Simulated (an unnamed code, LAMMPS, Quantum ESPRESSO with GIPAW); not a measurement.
# Ge4Si13O34: predicting 73Ge and 17O parameters site by site

The model is an amorphous germanium-doped silica of 51 atoms, Ge4Si13O34, relaxed by DFT.

```
Ge Si O
1.0
     9.52364    0.12271    0.25943
     0.12271    8.60775    0.35332
     0.25943    0.35332    9.40458
Ge Si O
4 13 34
Cartesian
  2.1403 4.6817 6.0484
  6.1263 0.6471 9.5084
  5.7373 2.4365 5.0712
  7.9224 2.8144 2.8516
  9.1802 6.6691 6.1181
  2.7974 2.9956 3.5868
  8.4496 5.8165 3.2564
  1.7367 2.2813 8.0162
  5.8105 3.4096 0.3543
  3.5000 5.2359 1.4737
  1.1364 1.2292 1.6429
  1.0175 6.9240 0.9521
  4.2671 0.4917 7.1532
  6.8417 4.9119 6.9495
  4.6562 6.6522 5.9062
  9.2232 8.8441 8.3193
  5.6235 7.0184 2.9465
  6.8206 4.1886 8.3896
  8.9149 8.0888 6.8932
  2.1197 1.7110 2.8487
  9.8957 1.6577 7.7391
  4.3128 6.3951 2.2484
  7.0207 1.8432 4.0185
  4.3102 2.6214 4.0650
  6.3771 3.9304 5.7340
  3.7643 5.2926 5.7210
  9.0901 1.6740 2.2219
  5.8993 6.2420 6.8836
  9.4007 6.2174 2.0108
  1.5332 1.9559 0.2388
  5.0472 8.4414 8.8642
  5.4622 2.2668 9.5833
  1.8475 3.4198 4.8514
  3.8223 7.8548 6.6216
  2.3033 5.9651 0.6395
  6.8847 5.9988 2.8547
  6.8920 3.4391 1.5662
  1.2394 6.1748 5.9561
  8.7715 6.7784 4.5391
  5.2413 7.2684 4.5082
  8.6974 4.2244 3.5837
  1.8286 3.8598 7.5739
  7.8511 9.1592 9.1446
  5.4710 1.2906 6.3696
  0.6717 7.7345 8.9210
  2.8157 4.2400 2.5501
  3.0371 1.4988 7.4340
  8.3762 5.4113 6.7669
  1.4508 8.2244 1.8416
  4.5400 4.4148 0.5332
  6.0368 8.3815 2.1380
```

Atoms are numbered through the whole cell, in this order.

```
atom      surroundings          further  mean bond (Å)  bridge angle (°)
 Ge1             Ge[4]        next 4 Si          1.759               134
 Ge2             Ge[4]        next 4 Si          1.758               141
 Ge3             Ge[4]  next 1 Ge, 3 Si          1.756               146
 Ge4             Ge[4]  next 1 Ge, 3 Si          1.761               140
 O18  bridging Si-O-Si                -          1.615               152
 O19  bridging Si-O-Si                -          1.641               141
 O20  bridging Si-O-Si                -          1.629               145
 O21  bridging Si-O-Si                -          1.645               138
 O22  bridging Si-O-Si                -          1.612               154
 O23  bridging Ge-O-Ge                -          1.764               126
 O24  bridging Ge-O-Si                -          1.693               161
 O25  bridging Ge-O-Si                -          1.693               154
 O26  bridging Ge-O-Si                -          1.701               140
 O27  bridging Ge-O-Si                -          1.692               147
 O28  bridging Si-O-Si                -          1.633               132
 O29  bridging Si-O-Si                -          1.619               157
 O30  bridging Si-O-Si                -          1.629               148
 O31  bridging Ge-O-Si                -          1.703               124
 O32  bridging Ge-O-Si                -          1.688               136
 O33  bridging Ge-O-Si                -          1.701               128
 O34  bridging Si-O-Si                -          1.629               129
 O35  bridging Si-O-Si                -          1.633               138
 O36  bridging Si-O-Si                -          1.625               143
 O37  bridging Ge-O-Si                -          1.693               158
 O38  bridging Ge-O-Si                -          1.688               134
 O39  bridging Si-O-Si                -          1.635               140
 O40  bridging Si-O-Si                -          1.632               148
 O41  bridging Ge-O-Si                -          1.706               129
 O42  bridging Ge-O-Si                -          1.701               134
 O43  bridging Ge-O-Si                -          1.695               169
 O44  bridging Ge-O-Si                -          1.698               141
 O45  bridging Si-O-Si                -          1.627               149
 O46  bridging Si-O-Si                -          1.619               155
 O47  bridging Si-O-Si                -          1.620               166
 O48  bridging Si-O-Si                -          1.626               139
 O49  bridging Si-O-Si                -          1.633               144
 O50  bridging Si-O-Si                -          1.627               151
 O51  bridging Ge-O-Si                -          1.699               135
```

Estimate the calculated NMR parameters of the sites listed (PBE; shieldings by GIPAW, field gradients by a separate PAW run).

To turn shieldings into shifts, lines fitted to measured solids are used. 17O: δ = (263.5 − σ) / 1.182, zero at liquid water, fitted to 7 measured sites in Al2O3, Li2SO4·H2O, MgO, Na2Si2O5 and SiO2, with a scatter of 5.0 ppm (standard error over the points kept). Those crystals were relaxed in atoms and cell by the unnamed code on the PAW set used for this model (soft_1). The σ that goes into the line is σ_iso plus the shape term of a spherical sample, 7.2 ppm here.

σ_iso holds no macroscopic shape term. C_Q is for 73Ge and 17O.

| atom | σ_iso (ppm) | span (ppm) | δ_iso (ppm) | C_Q (MHz) | η_Q |
| --- | --- | --- | --- | --- | --- |
| Ge1 | 1377 | 75 | - | -23.8 | 0.79 |
| Ge2 | 1393 | 56 | - | -11.01 | 0.85 |
| Ge3 | 1408 | 51 | - | -17.17 | 0.95 |
| Ge4 | 1389 | 71 | - | -11.96 | 0.55 |
| O18 | 210.8 | - | 38.5 | -6.27 | 0.10 |
| O19 | 220.2 | - | 30.6 | -6.69 | 0.14 |
| O20 | 219.1 | - | 31.4 | -6.44 | 0.15 |
| O21 | 205.2 | - | 43.2 | -6.54 | 0.24 |
| O22 | 206.5 | - | 42.2 | -6.19 | 0.13 |
| O23 | 171.5 | - | 71.7 | -8.08 | 0.74 |
| O24 | 202.5 | - | 45.5 | -8.49 | 0.05 |
| O25 | 195.4 | - | 51.5 | -8.17 | 0.19 |
| O26 | 194.4 | - | 52.4 | -7.64 | 0.24 |
| O27 | 205.3 | - | 43.2 | -8.07 | 0.25 |
| O28 | 193.2 | - | 53.4 | -5.54 | 0.33 |
| O29 | 211.5 | - | 37.9 | -6.49 | 0.07 |
| O30 | 203.8 | - | 44.4 | -6.38 | 0.19 |
| O31 | 185.1 | - | 60.2 | -7.07 | 0.55 |
| O32 | 184.5 | - | 60.7 | -7.05 | 0.42 |
| O33 | 179.8 | - | 64.8 | -7.06 | 0.44 |
| O34 | 203.9 | - | 44.3 | -5.53 | 0.44 |
| O35 | 209.6 | - | 39.5 | -6.30 | 0.34 |
| O36 | 196.4 | - | 50.7 | -6.06 | 0.20 |
| O37 | 199.2 | - | 48.3 | -8.37 | 0.01 |
| O38 | 190.6 | - | 55.6 | -7.45 | 0.32 |
| O39 | 203.9 | - | 44.3 | -6.21 | 0.26 |
| O40 | 209.3 | - | 39.7 | -6.53 | 0.24 |
| O41 | 185.0 | - | 60.3 | -7.53 | 0.39 |
| O42 | 195.0 | - | 51.8 | -7.63 | 0.26 |
| O43 | 209.4 | - | 39.7 | -8.81 | 0.04 |
| O44 | 193.3 | - | 53.3 | -7.83 | 0.25 |
| O45 | 203.4 | - | 44.7 | -6.30 | 0.13 |
| O46 | 203.0 | - | 45.1 | -6.28 | 0.11 |
| O47 | 206.3 | - | 42.3 | -6.71 | 0.13 |
| O48 | 199.6 | - | 48.0 | -5.74 | 0.25 |
| O49 | 208.5 | - | 40.4 | -6.30 | 0.21 |
| O50 | 211.8 | - | 37.7 | -6.55 | 0.20 |
| O51 | 196.1 | - | 50.9 | -7.89 | 0.39 |

The shares of structural units belong to this one small cell, cooled at 20 K/ps, and are not those of a real glass. In tests on four oxide crystals this set-up gave field gradients 4 to 9 % above those of a second PAW code at oxygen, and 6 % below at Al in corundum. The response used a single k-point, (¼, ¼, ¼). In tests on three oxide cells of about 25 atoms that left errors of 1 to 3.5 ppm on Si and Al, under 1 ppm on B, Li and H and 5 to 12 ppm on O (r.m.s., against a shifted 2×2×2 mesh); other nuclei were not tested. Spans missed by up to 10 ppm on Si and Al and by tens of ppm on O, so none are given for anions.

Measured cost of this study's runs, whether or not they are used above (PBE, Si13Ge4O34, 51 atoms), on shared hosts:

| program | run | k-mesh | cutoff | hardware | wall time |
| --- | --- | --- | --- | --- | --- |
| unnamed code | SCF and fields at the nuclei | 2×2×2 | 420 eV | 4 threads of Arm Neoverse V2 | 41 s |

Each time is that of one step. Some steps read the files of earlier runs, which need not all be listed here.

[Logs are printed without paths, hosts, clocks, repeated set-up lines and the standing remarks that a program may print on its own settings, such as how far it seeks lower states.]

[Hosts, paths, dates, database ids (printed as entryN), source tags and the programs' standing remarks are cut or masked in the printed files.]

[Where a shifted k mesh is named, it is that of the shielding runs; field gradients and relaxations by the unnamed code can have run on the unshifted mesh.]

[This study's Quantum ESPRESSO runs used a patched development version (8.0dev).]
